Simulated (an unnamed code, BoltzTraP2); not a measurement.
# GaBAs2 (invented, CuAu-ordered zincblende type): deformation potentials from strained cells

What does a small strain do to the gap and valleys of GaBAs2 (invented, CuAu-ordered zincblende type)? The cell was relaxed beforehand at this level; its volume lies 5.1 % over that of the starting entry.

Calculated with the unnamed code; DFT PBE, scalar-relativistic, plane waves, PAW.

### Step 1. The starting structure

It takes space group P-4m2 (No. 115, tetragonal). Conventional cell: a = 3.687 Å, b = 3.687 Å, c = 5.420 Å, α = 90.00°, β = 90.00°, γ = 90.00°. Nearest to B lie 4 As at 2.17 Å. Ga has 4 As at 2.42 Å nearest. Nearest to As lie 2 B at 2.17 Å and 2 Ga at 2.42 Å. Farther neighbours are not listed.

### Step 2. Tight relaxation

The runs that follow take small differences, which need a base closer to rest than an ordinary relaxation gives.

The input, input.yaml:

```yaml
crystal:
  lattice:
    - [3.687315644, 0.0, 0.0]
    - [0.0, 3.687315644, 0.0]
    - [0.0, 0.0, 5.4199892776]
  atoms:
    - { symbol: B, position: [0.0, 0.0, 0.0] }
    - { symbol: Ga, position: [0.5, 0.5, 0.5] }
    - { symbol: As, position: [0.0, 0.5, 0.2119998482] }
    - { symbol: As, position: [0.5, 0.0, 0.7880001518] }
kpoints:
  mp_grid: { grid: [10, 10, 8] }
hamiltonian:
  xc: pbe
scf:
  occupations: { method: fixed }
output:
  forces: true
  stress: true
  eigenvalues: true
relax:
  adjacent_minimum: "off"
  f_tol: 0.001
  max_steps: 60
  cell: { stress_tol: 0.01 }
```

The run is started by

```sh
> dft run input.yaml --threads 2 --pin off --max-ram 5120MiB --backend cpu --events-out ev --progress --plain --runs-dir out
```

Numbers of over 12 decimals in the logs are rounded to 6 here.

What it wrote:

```text
Engine: dft, x86_64-unknown-linux-gnu
Pseudopotentials: kind: paw
Pseudopotential: B, paw, valence charge 3, recommended cutoff 420 eV (normal), B.paw
Pseudopotential: Ga, paw, valence charge 13, recommended cutoff 420 eV (normal), Ga.paw
Pseudopotential: As, paw, valence charge 15, recommended cutoff 420 eV (normal), As.paw
Functional definition: PBE
  parameter kappa = 0.804
[...]
F+E_penalty+E_count = -13651.19490247 eV   max|allowed force component| = 2.769e-4 eV/Å   (the final SCF, on the basis selected at the relaxed cell)
  cell:  # Å, volume = 73.6918 Å³
    - [3.687315644, 0.0, 0.0]
    - [0.0, 3.687315644, 0.0]
    - [0.0, 0.0, 5.4199892776]
  atoms:
    - { symbol: B, position: [0.0, 0.0, 0.0] }
    - { symbol: Ga, position: [0.5, 0.5, 0.5] }
    - { symbol: As, position: [0.0, 0.5, 0.212000] }
    - { symbol: As, position: [0.5, 0.0, 0.7880001518] }
[key lines of the parts left out:]
SCF converged after 7 iterations
Free energy (F): -13651.194902 eV
Fermi energy:    9.513687 eV
P = ⅓ Tr σ = 0.0031 GPa (0.031 kbar)
```

Wall time 11 s (2 threads of Intel Xeon 6975P-C (Granite Rapids), shared host); peak memory 0.52 GiB; 22 s of CPU time.

Little changed from the start: no atom moved by 0.005 Å and no cell edge by 0.1 %.

Numbers from this step:

* free energy: -13651.1949 eV
* pressure: 0.003115 GPa
* energy per atom: -3412.7987 eV
* volume per atom: 18.42 Å³
* VBM k: 0, 0, 0
* CBM k: -0.5, -0.5, 0
* gap on the ground-state mesh: 0.4245 eV
* direct gap on the ground-state mesh: 0.6362 eV

### Step 3. Curvature at the band edges

The curvature is taken from levels at small steps around each extremum, in 13 directions and at two step lengths.

input.yaml, the sections that differ from step 2:

```yaml
scf:
  occupations: { method: gaussian, width: 0.01 }
  n_extra_bands: 10
output:
  eigenvalues: true
  eigenstates:
    kpoints:
      - [-0.5, -0.5, 0.0]
      - [-0.495305164, -0.5, 0.0]
      - [-0.5, -0.495305164, 0.0]
      - [-0.5, -0.5, 0.006900945]
      - [-0.49668025, -0.49668025, 0.0]
      - [-0.49668025, -0.50331975, 0.0]
      - [-0.49668025, -0.5, 0.004879705]
      - [-0.49668025, -0.5, -0.004879705]
      [... 204 more points cut here ...]
checkpoint:
  read: start.run
  write: ck
  compress: false
  write_wavefunctions: false
  write_every: 100000
# crystal, kpoints, hamiltonian: as in step 2
# relax: removed
```

What it wrote:

```text
Warning: checkpoint.read: basis.xc_grid differs: saved 2, current 1 (points along each axis for each point of the dense box; where the key is left out runs that use forces, runs that use the stress, dielectric runs by a finite field, finite-displacement phonons, runs of phonons.displacement_patterns under a GGA or a meta-GGA, phonons by method: dfpt, dielectric runs by the response, runs on support functions, runs on [...]
[...]
--- Band table (eV; the first three rows and the last of 105) ---
  k-point 0: bands = [... 19 lower, 5.6999, 8.9102, 9.5137, 9.5137, 10.1499, 10.2235, 11.4370, 12.5199, ... 6 higher]
  k-point 1: bands = [... 19 lower, 5.7472, 8.2687, 9.2797, 9.2797, 10.2071, 10.4707, 11.8146, 12.8232, ... 6 higher]
  k-point 2: bands = [... 19 lower, 5.8747, 7.1638, 8.8019, 8.8019, 10.2166, 10.7956, 12.4033, 13.0016, ... 6 higher]
  k-point 104: bands = [... 19 lower, 4.7460, 4.9271, 5.1141, 5.1141, 13.7804, 13.7804, 14.0145, 14.0248, ... 6 higher]
[key lines of the parts left out:]
SCF converged after 3 iterations
Free energy (F): -13651.194904 eV
Fermi energy:    9.725999 eV
```

Run time: 11 s. Hardware: 2 threads; peak memory 0.57 GiB.

This step gave:

* gap: 0.4245 eV
* least direct gap at the extrema: 0.6362 eV

Principal masses from central differences at 0.008 and 0.03 1/Å; none where several bands meet, where no mass tensor could be fitted or where the gap at the point is too small for a parabola. Band extrema:

```csv
band,point,k1,k2,k3,valleys in the zone,degeneracy,E - E_VBM (eV),direct gap there (eV),m1 (m_e),m2 (m_e),m3 (m_e),DOS mass of one valley (m_e),conductivity mass (m_e),non-parabolicity (1/eV)
conduction,M,-0.5,-0.5,0,1,1,0.4245,3.597,0.163,0.335,0.335,0.264,0.248,-
conduction,R,0,-0.5,-0.5,2,1,0.582,1.336,0.153,0.217,0.463,0.249,0.225,-
conduction,Γ,0,0,0,1,1,0.6362,0.6362,0.118,0.118,0.146,0.127,0.126,3.5
valence,Γ,0,0,0,1,2,0,0.6362,-,-,-,-,-,-
```

The refined gap is 0.424 eV, within a few meV of the value on the ground-state mesh.

### Step 4. Strained cell: uniform, +0.5 %

Uniform scaling of the cell gives the volume potentials and the stiffness against it.

The cell differs from the one that the last finished run ended in (a 3.687 → 3.706 Å, b 3.687 → 3.706 Å, c 5.420 → 5.447 Å).

The input, input.yaml:

```yaml
crystal:
  lattice:
    - [3.7057522222, 0.0, 0.0]
    - [0.0, 3.7057522222, 0.0]
    - [0.0, 0.0, 5.447089224]
  atoms:
    - { symbol: B, position: [0.0, 0.0, 0.0] }
    - { symbol: Ga, position: [0.5, 0.5, 0.5] }
    - { symbol: As, position: [0.0, 0.5, 0.2119998482] }
    - { symbol: As, position: [0.5, 0.0, 0.7880001518] }
kpoints:
  mp_grid: { grid: [8, 8, 6] }
hamiltonian:
  xc: pbe
scf:
  occupations: { method: gaussian, width: 0.01 }
  n_extra_bands: 8
output:
  forces: true
  stress: true
  eigenvalues: true
  eigenstates:
    kpoints:
      - [0.5, 0.5, 0.0]
      - [0.0, 0.5, 0.5]
      - [0.5, 0.0, 0.5]
      - [0.0, 0.0, 0.0]
      - [0.0, 0.0, 0.0]
  write_potential: true
  volumetric_format: npy
relax:
  adjacent_minimum: "off"
  f_tol: 0.002
  max_steps: 30
```

What it wrote:

```text
[...]
k-point 59: bands = [... 19 lower, 4.6178, 4.7870, 4.9748, 4.9748, 13.5326, 13.5326, 13.7320, 13.8011, ... 4 higher]
--- Relaxed structure (3 steps of the walk, 3 accepted, 0 SCFs on fresh bases) ---
  F+E_penalty+E_count = -13651.18744263 eV   max|allowed force component| = 6.895e-6 eV/Å
  atoms:
    - { symbol: B, position: [0, 0.0, 0] }
    - { symbol: Ga, position: [0.5, 0.5, 0.500000] }
    - { symbol: As, position: [0, 0.5, 0.212192] }
    - { symbol: As, position: [0.5, 0.0, 0.787808] }
[key lines of the parts left out:]
SCF converged after 3 iterations
Free energy (F): -13651.187443 eV
Fermi energy:    9.515715 eV
P = ⅓ Tr σ = -1.2645 GPa (-12.645 kbar)
```

Wall time 8.8 s (2 threads); peak memory 0.47 GiB.

No atom moved by 0.005 Å in the relaxation.

From the run's Fermi level; bands 1 to 23 are filled. Levels at the listed points:

```csv
k1,k2,k3,band 21 (eV),band 22 (eV),band 23 (eV),band 24 (eV),band 25 (eV),band 26 (eV)
0.5,0.5,0,-3.841,-3.841,-3.339,0.2236,0.7694,0.7694
0,0.5,0.5,-2.099,-2.079,-0.9645,0.3223,0.8258,3.064
0.5,0,0.5,-2.099,-2.079,-0.9645,0.3223,0.8258,3.064
0,0,0,-0.8149,-0.2238,-0.2238,0.3652,0.5127,1.639
0,0,0,-0.8149,-0.2238,-0.2238,0.3652,0.5127,1.639
```

The pressure is -1.26 GPa.

### Step 5. Strained cell: uniform, -0.5 %

The opposite sign, so that central differences cancel the even orders.

The cell differs from the one that the last finished run ended in (a 3.706 → 3.669 Å, b 3.706 → 3.669 Å, c 5.447 → 5.393 Å).

Changes to input.yaml since step 4:

```diff
@@ -2,5 +2,5 @@
   lattice:
-    - [3.7057522222, 0.0, 0.0]
-    - [0.0, 3.7057522222, 0.0]
-    - [0.0, 0.0, 5.447089224]
+    - [3.6688790658, 0.0, 0.0]
+    - [0.0, 3.6688790658, 0.0]
+    - [0.0, 0.0, 5.3928893312]
   atoms:
```

What it wrote:

```text
[...]
Crystal: 4 atoms, lattice volume = 72.592 Å³
Basis set: ecut = 420 eV, 1427 PW (Γ), exchange–correlation on 50×50×80 points (8 copies of the dense FFT grid, shifted against one another)
Bands: 31, of which v1, the nominal top of the filled ones, is band 23 counted from 1 (22 counted from 0)
Symmetry: 8 space group operations
[...]
--- Relaxed structure (3 steps of the walk, 3 accepted, 0 SCFs on fresh bases) ---
  F+E_penalty+E_count = -13651.18731685 eV   max|allowed force component| = 1.652e-5 eV/Å
  atoms:
    - { symbol: B, position: [0, 0.0, 0] }
    - { symbol: Ga, position: [0.500000, 0.500000, 0.500000] }
    - { symbol: As, position: [0, 0.500000, 0.211848] }
    - { symbol: As, position: [0.500000, 0.0, 0.788152] }
[key lines of the parts left out:]
SCF converged after 3 iterations
Free energy (F): -13651.187317 eV
Fermi energy:    9.941657 eV
P = ⅓ Tr σ = 1.3516 GPa (13.516 kbar)
```

Run time: 8.8 s. Hardware: 2 threads; peak memory 0.48 GiB.

No atom moved by 0.005 Å in the relaxation.

From the run's Fermi level; bands 1 to 23 are filled. Levels at the listed points:

```csv
k1,k2,k3,band 21 (eV),band 22 (eV),band 23 (eV),band 24 (eV),band 25 (eV),band 26 (eV)
0.5,0.5,0,-3.948,-3.948,-3.432,0.2008,0.7293,0.7293
0,0.5,0.5,-2.145,-2.123,-0.9694,0.4175,0.9558,3.07
0.5,0,0.5,-2.145,-2.123,-0.9694,0.4175,0.9558,3.07
0,0,0,-0.8168,-0.2009,-0.2009,0.4743,0.4816,1.793
0,0,0,-0.8168,-0.2009,-0.2009,0.4743,0.4816,1.793
```

The pressure is 1.35 GPa.

### Step 6. Strained cell: along x, +0.5 %

A stretch along x gives the potentials and stresses for that axis.

The cell differs from the one that the last finished run ended in (a 3.669 → 3.706 Å, b 3.669 → 3.687 Å, c 5.393 → 5.420 Å).

Changes to input.yaml since step 5:

```diff
@@ -2,5 +2,5 @@
   lattice:
-    - [3.6688790658, 0.0, 0.0]
-    - [0.0, 3.6688790658, 0.0]
-    - [0.0, 0.0, 5.3928893312]
+    - [3.7057522222, 0.0, 0.0]
+    - [0.0, 3.687315644, 0.0]
+    - [0.0, 0.0, 5.4199892776]
   atoms:
```

What it wrote:

```text
[...]
Crystal: 4 atoms, lattice volume = 74.060 Å³
Basis set: ecut = 420 eV, 1451 PW (Γ), exchange–correlation on 50×50×80 points (8 copies of the dense FFT grid, shifted against one another)
Bands: 31, of which v1, the nominal top of the filled ones, is band 23 counted from 1 (22 counted from 0)
Symmetry: 4 space group operations
[...]
--- Relaxed structure (3 steps of the walk, 3 accepted, 0 SCFs on fresh bases) ---
  F+E_penalty+E_count = -13651.19092521 eV   max|allowed force component| = 1.174e-3 eV/Å
  atoms:
    - { symbol: B, position: [0.0, 0, -3.103594672118539e-5] }
    - { symbol: Ga, position: [0.5, 0.500000, 0.499590] }
    - { symbol: As, position: [0.0, 0.500000, 0.212323] }
    - { symbol: As, position: [0.5, 0, 0.788117] }
[key lines of the parts left out:]
SCF converged after 4 iterations
Free energy (F): -13651.190925 eV
Fermi energy:    9.668331 eV
P = ⅓ Tr σ = -0.4223 GPa (-4.223 kbar)
```

The job ended after 14 s (2 threads; peak memory 0.54 GiB).

No atom moved by 0.005 Å in the relaxation.

From the run's Fermi level; bands 1 to 23 are filled. Levels at the listed points:

```csv
k1,k2,k3,band 21 (eV),band 22 (eV),band 23 (eV),band 24 (eV),band 25 (eV),band 26 (eV)
0.5,0.5,0,-3.89,-3.879,-3.377,0.2135,0.7364,0.7647
0,0.5,0.5,-2.12,-2.105,-1.022,0.3074,0.8563,3.065
0.5,0,0.5,-2.109,-2.085,-0.9629,0.3666,0.8792,3.065
0,0,0,-0.8188,-0.2596,-0.2135,0.3751,0.4891,1.667
0,0,0,-0.8188,-0.2596,-0.2135,0.3751,0.4891,1.667
```

### Step 7. Strained cell: along x, -0.5 %

The same strain reversed: the difference of the two runs gives the linear term.

The cell differs from the one that the last finished run ended in (a 3.706 → 3.669 Å).

Changes to input.yaml since step 6:

```diff
@@ -2,3 +2,3 @@
   lattice:
-    - [3.7057522222, 0.0, 0.0]
+    - [3.6688790658, 0.0, 0.0]
     - [0.0, 3.687315644, 0.0]
```

What it wrote:

```text
[...]
Crystal: 4 atoms, lattice volume = 73.323 Å³
Basis set: ecut = 420 eV, 1439 PW (Γ), exchange–correlation on 50×50×80 points (8 copies of the dense FFT grid, shifted against one another)
Bands: 31, of which v1, the nominal top of the filled ones, is band 23 counted from 1 (22 counted from 0)
Symmetry: 4 space group operations
[...]
--- Relaxed structure (3 steps of the walk, 3 accepted, 0 SCFs on fresh bases) ---
  F+E_penalty+E_count = -13651.19082714 eV   max|allowed force component| = 1.319e-3 eV/Å
  atoms:
    - { symbol: B, position: [0.0, 0.0, 5.066011067194886e-5] }
    - { symbol: Ga, position: [0.5, 0.5, 0.500408] }
    - { symbol: As, position: [0.0, 0.5, 0.211710] }
    - { symbol: As, position: [0.5, 0.0, 0.787832] }
[key lines of the parts left out:]
SCF converged after 4 iterations
Free energy (F): -13651.190827 eV
Fermi energy:    9.809415 eV
P = ⅓ Tr σ = 0.4286 GPa (4.286 kbar)
```

Elapsed: 14 s, on 2 threads; peak memory 0.54 GiB; 27 s of CPU time.

Hardly anything moved in the relaxation; the energy changed by under 0.2 meV an atom.

From the run's Fermi level; bands 1 to 23 are filled. Levels at the listed points:

```csv
k1,k2,k3,band 21 (eV),band 22 (eV),band 23 (eV),band 24 (eV),band 25 (eV),band 26 (eV)
0.5,0.5,0,-3.933,-3.922,-3.417,0.1877,0.7107,0.7387
0,0.5,0.5,-2.148,-2.121,-0.9343,0.4077,0.8988,3.047
0.5,0,0.5,-2.158,-2.14,-0.9948,0.3482,0.8768,3.045
0,0,0,-0.8382,-0.2361,-0.1877,0.423,0.5083,1.728
0,0,0,-0.8382,-0.2361,-0.1877,0.423,0.5083,1.728
```

### Step 8. Strained cell: along z, +0.5 %

A stretch along z gives the potentials and stresses for that axis.

The cell differs from the one that the last finished run ended in (a 3.669 → 3.687 Å, c 5.420 → 5.447 Å).

Changes to input.yaml since step 7:

```diff
@@ -2,5 +2,5 @@
   lattice:
-    - [3.6688790658, 0.0, 0.0]
+    - [3.687315644, 0.0, 0.0]
     - [0.0, 3.687315644, 0.0]
-    - [0.0, 0.0, 5.4199892776]
+    - [0.0, 0.0, 5.447089224]
   atoms:
```

What it wrote:

```text
[...]
Crystal: 4 atoms, lattice volume = 74.060 Å³
Basis set: ecut = 420 eV, 1443 PW (Γ), exchange–correlation on 50×50×80 points (8 copies of the dense FFT grid, shifted against one another)
Bands: 31, of which v1, the nominal top of the filled ones, is band 23 counted from 1 (22 counted from 0)
Symmetry: 8 space group operations
[...]
k-point 59: bands = [... 19 lower, 4.7091, 4.8751, 5.0707, 5.0707, 13.6577, 13.6577, 13.8780, 13.9149, ... 4 higher]
--- Relaxed structure (2 steps of the walk, 2 accepted, 0 SCFs on fresh bases) ---
  F+E_penalty+E_count = -13651.19083951 eV   max|allowed force component| = 1.144e-3 eV/Å
  atoms:
    - { symbol: B, position: [0.0, 0.0, 0.0] }
    - { symbol: Ga, position: [0.5, 0.5, 0.5] }
    - { symbol: As, position: [0.0, 0.5, 0.2119998482] }
    - { symbol: As, position: [0.5, 0.0, 0.7880001518] }
[key lines of the parts left out:]
SCF converged after 4 iterations
Free energy (F): -13651.190840 eV
Fermi energy:    9.654366 eV
P = ⅓ Tr σ = -0.4542 GPa (-4.542 kbar)
```

It took 6.2 s on 2 threads; peak memory 0.48 GiB; 12 s of CPU time.

From the run's Fermi level; bands 1 to 23 are filled. Levels at the listed points:

```csv
k1,k2,k3,band 21 (eV),band 22 (eV),band 23 (eV),band 24 (eV),band 25 (eV),band 26 (eV)
0.5,0.5,0,-3.882,-3.882,-3.378,0.1982,0.7447,0.7447
0,0.5,0.5,-2.135,-2.113,-0.9355,0.363,0.8455,3.047
0.5,0,0.5,-2.135,-2.113,-0.9355,0.363,0.8455,3.047
0,0,0,-0.8341,-0.1984,-0.1984,0.4227,0.5262,1.698
0,0,0,-0.8341,-0.1984,-0.1984,0.4227,0.5262,1.698
```

(Continued in part 2 of 2.)

[Launcher and loader lines and one remark on files are left out of these logs.]

[Logs are printed without paths, hosts, clocks, repeated set-up lines and the standing remarks that a program may print on its own settings, such as how far it seeks lower states.]

[Hosts, paths, dates, database ids (printed as entryN), source tags and the programs' standing remarks are cut or masked in the printed files.]
